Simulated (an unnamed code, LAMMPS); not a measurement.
# A frame of liquid (Cs,Li)Cl from 1400 K, run at 900 K (68 atoms): a short ab initio trajectory, part 3 of 3

Wanted: a short trajectory of a frame of liquid (Cs,Li)Cl from 1400 K, run at 900 K (68 atoms) with its pair distributions.

unnamed code; Kohn-Sham DFT, revPBE, PAW (set soft_2), plane waves.

The cell: 22 Cs, 12 Li and 34 Cl. The starting topology of bonds comes from the classical model. The cell was made at 1400 K but the dynamics is set to 900 K: the trajectory isn't one at 1400 K. The ion parameters were fitted for water, not for melts. The Brillouin zone is sampled at Γ only, in a cell whose shortest periodic width is 15 Å.

So far, density (g/cm³): step 4 (distances and neighbours late in the run) 2.29.

## Step 5: Single point at the last frame (continued)

States in the cell by windows of 1 eV, zero at the Fermi level; the larger projections on atomic orbitals stand beside the total:

```csv
from (eV),to (eV),total,Cl p,Cs p,Cs s,Cl s
-18,-17,0.0,0.0,0.0,0.0,0.0
-17,-16,2.9,0.0,0.0,0.1,2.6
-16,-15,26.8,0.0,0.2,0.5,25.1
-15,-14,32.6,0.0,0.3,0.8,30.8
-14,-13,5.7,0.0,0.0,0.1,5.5
-13,-11,0.0,0.0,0.0,0.0,0.0
-11,-10,6.7,0.0,6.6,0.0,0.0
-10,-9,62.2,1.3,60.3,0.2,0.3
-9,-8,63.1,1.3,61.1,0.1,0.4
-8,-6,0.0,0.0,0.0,0.0,0.0
-6,-5,1.7,1.6,0.0,0.0,0.0
-5,-4,32.7,30.6,0.5,0.3,0.1
-4,-3,78.0,74.4,1.0,1.0,0.1
-3,-2,84.3,81.1,1.2,0.9,0.1
-2,-1,7.2,7.0,0.1,0.1,0.0
-1,1,0.0,0.0,0.0,0.0,0.0
1,2,3.1,0.1,0.0,1.9,0.1
2,3,20.4,0.7,0.1,8.5,0.6
3,4,54.1,1.2,0.2,12.1,0.7
```

Between -26 and -18 eV lie 44 more states.

The stored curve holds about 448 of the 472 electrons; the rest, give or take the few that broadening carries across the Fermi level, lie in deeper levels below its range.

The levels nearest the highest filled one (over half full), pooled over k-points and spins:

```csv
level less the highest filled one (eV),occupation
-0.945,2
-0.891,2
-0.793,2
-0.648,2
-0.522,2
0,2
2.46,0
3.21,0
3.39,0
3.46,0
3.64,0
3.88,0
```

Electrostatic potential energy in the ac plane at fractional y = 0.087, with atoms of Cs and Li and Cl within 0.2 Å of it. With pseudopotentials it is smooth inside the atoms' cores, unlike the true potential.

Ten even steps from '0' (-31 eV) to '9' (7 eV), each cell a mean:
```
99999999999971000599999999999888889999999
99999999999982001799999999986445788999999
99999999999999778999999999863212478999999
99999999999999999999988899874223578999999
98888899999999999998511589987767889999999
98888899999999999998521589999998899999999
99988999999999999999988999999973358999999
99999999999999999999999999999820004899999
64358999999999999999999999999862137999999
00005999999999999999999999988898899887887
30027999999999999999999998754689999876788
98899999999999988888899998610378755688899
99999999999999887667899998755687200169999
99999999999999887667899999888888300279999
99999999999999988888899998876788877899999
99999999999999999999999987422236899999999
99999999999999999999999985222214789999999
99999999999999999999999986322225889999999
99999999998888999999999998765578888888899
99999999998888899999999999999999988765678
99999999998888999999999998899999986322247
99999999999999999999999620148999986322247
99999999999999999999999400018999988755678
99999999999997546999999853479999998888899
```
Columns run along a (14.5 Å; values clipped at the 3rd and 97th percentile), rows up along c (14.5 Å). Atoms in or near the plane, at fractional coordinates: Cs at (0.69, 0.30), Li at (0.68, 0.51), Cl at (0.62, 0.06), Cl at (0.05, 0.59), Cl at (0.36, 0.96).

Valence density in the ac plane at fractional y = 0.087, with atoms of Cs and Li and Cl within 0.2 Å of it. It is the smooth field of the valence electrons, not physical close to the nuclei.

Values in e/Å³, 13 rows by 16 columns, each cell a mean:
```
0.0 0.0 0.0 0.0 0.2 1.3 1.2 0.1 0.0 0.1 0.2 0.3 0.2 0.0 0.0 0.0
0.0 0.0 0.0 0.0 0.1 0.4 0.3 0.1 0.2 0.1 0.2 1.0 0.8 0.1 0.0 0.0
0.1 0.1 0.1 0.0 0.0 0.0 0.0 0.3 1.3 0.5 0.1 0.3 0.2 0.0 0.0 0.0
0.1 0.1 0.0 0.0 0.0 0.0 0.0 0.1 0.5 0.2 0.0 0.3 1.0 0.5 0.0 0.0
0.8 0.6 0.1 0.0 0.0 0.0 0.0 0.0 0.0 0.0 0.0 0.4 1.3 0.7 0.1 0.2
1.2 1.1 0.1 0.0 0.0 0.0 0.0 0.0 0.0 0.0 0.2 0.3 0.2 0.1 0.1 0.3
0.2 0.1 0.0 0.0 0.0 0.0 0.2 0.2 0.1 0.1 0.9 1.3 0.7 1.2 0.3 0.1
0.0 0.0 0.0 0.0 0.0 0.1 0.3 0.2 0.1 0.1 0.1 0.2 0.7 1.1 0.3 0.0
0.0 0.0 0.0 0.0 0.0 0.0 0.0 0.0 0.0 0.1 0.7 0.8 0.3 0.1 0.0 0.0
0.0 0.0 0.0 0.0 0.0 0.0 0.0 0.0 0.0 0.1 0.7 0.8 0.3 0.0 0.0 0.0
0.1 0.3 0.1 0.0 0.1 0.1 0.0 0.0 0.0 0.1 0.1 0.1 0.0 0.2 0.4 0.2
0.1 0.2 0.1 0.0 0.1 0.0 0.0 0.0 0.1 0.9 0.9 0.1 0.0 0.4 1.0 0.5
0.0 0.0 0.0 0.0 0.1 0.5 0.4 0.0 0.1 1.0 1.1 0.2 0.0 0.1 0.2 0.1
```
Columns run along a (14.5 Å), rows up along c (14.5 Å). Atoms in or near the plane, at fractional coordinates: Cs at (0.69, 0.30), Li at (0.68, 0.51), Cl at (0.62, 0.06), Cl at (0.05, 0.59), Cl at (0.36, 0.96).

Mean Löwdin charges: Cl -0.73, Cs +0.86, Li +0.71 e (they miss 0.53 % of the electrons, so they add up to more than the cell's charge). The largest share in the top eV of filled states is Cl p (98 % of the projected weight), and in the lowest eV of empty states Cs s (72 % of the projected weight).

The surroundings of Cs22, which has 4 bonded neighbours where the commonest count for Cs is 6, nearest first, numbered as they follow in the input and with coordinates relative to it.

```csv
atom,x,y,z,distance (Å),bonds,Löwdin charge (e),Fx,Fy,Fz (eV/Å)
Cs22,0.00,0.00,0.00,0.00,4,0.88,-0.10,-0.14,0.29
Cl59,0.53,-3.60,0.43,3.67,5,-0.74,-0.23,1.10,0.16
Cl43,0.91,0.85,3.47,3.69,4,-0.73,0.25,0.60,-1.40
Cl54,-0.80,3.74,-0.29,3.84,5,-0.74,1.21,-1.81,-0.48
Cl51,-2.94,-0.71,2.79,4.11,4,-0.74,-0.16,-0.57,-1.21
Cs16,2.72,-1.98,2.83,4.39,6,0.84,0.37,-0.32,-0.15
Cs3,-4.32,1.52,0.79,4.65,6,0.89,0.20,-1.32,0.04
Li32,-2.49,1.02,3.97,4.80,3,0.72,-0.13,0.53,0.61
```

The column of bonds counts only the pairs Cl-Cs within 4.48 Å, Cl-Li within 2.93 Å; other neighbours, such as metal atoms beside each other in a compound, aren't counted, and periodic images can show an atom twice.

## Step 6: What came out

* mean temperature, second half: 1238 K
* temperature swing, second half: 37.44 K
* slope of the conserved energy against time, by least squares: -0.1184 meV/atom/ps
* free energy per atom: -2415.9197 eV/atom
* pressure: 1.507 GPa
* r.m.s. force component: 0.5452 eV/Å
* gap (highest filled to lowest empty level): 2.464 eV
* wall time of the 2 DFT runs: 7.1 min

**Reading.** Over the second half of 103 fs the temperature averages 1238 K, falling from about 1285 to 1188 K (means over the first and last quarter of that half). The conserved energy stays within 0.025 meV/atom, peak to peak. The mean temperature of 1238 K lies well off the 900 K of the input: without a thermostat, the energy that the start releases heats the cell. The count of bonds goes from 145 in the first frame to 152 in the last, by one set of cutoffs: 9 pairs passed out of them and 16 came within. The run spans 0.10 ps, too short for its means to be equilibrium values. With the cutoffs above, 59 % of Cl atoms have 4, 45 % of Cs atoms have 6 and 58 % of Li atoms have 3 bonded neighbours. The highest filled and lowest empty levels differ by 2.46 eV (at Γ alone); a semilocal functional tends to put such gaps too low. In a disordered cell it changes from sample to sample and from frame to frame.

**Limits.** The starting topology of bonds comes from the classical model; in DFT 9 of its 145 bonded pairs passed out of the cutoffs and 16 came within them. The pressure of 1.5 GPa is that of one thermal frame at a volume set beforehand, without the kinetic term.

Wall times in the study that this comes from, which may hold more runs than are used here (Cs11Li6Cl17, 68 atoms), on shared hosts:

| program | run | level | k-mesh | cutoff | hardware | wall time |
| --- | --- | --- | --- | --- | --- | --- |
| unnamed code | dynamics of 103 steps | revPBE | 1×1×1 | 420 eV | 4 threads of AMD EPYC 9R45 (Zen 5) | 6.9 min |
| unnamed code | SCF and DOS | revPBE | 1×1×1 | 420 eV | 4 threads of AMD EPYC 9R45 (Zen 5) | 13 s |

[Logs are printed without paths, hosts, clocks, repeated set-up lines and the standing remarks that a program may print on its own settings, such as how far it seeks lower states.]

[Hosts, paths, dates, database ids (printed as entryN), source tags and the programs' standing remarks are cut or masked in the printed files.]
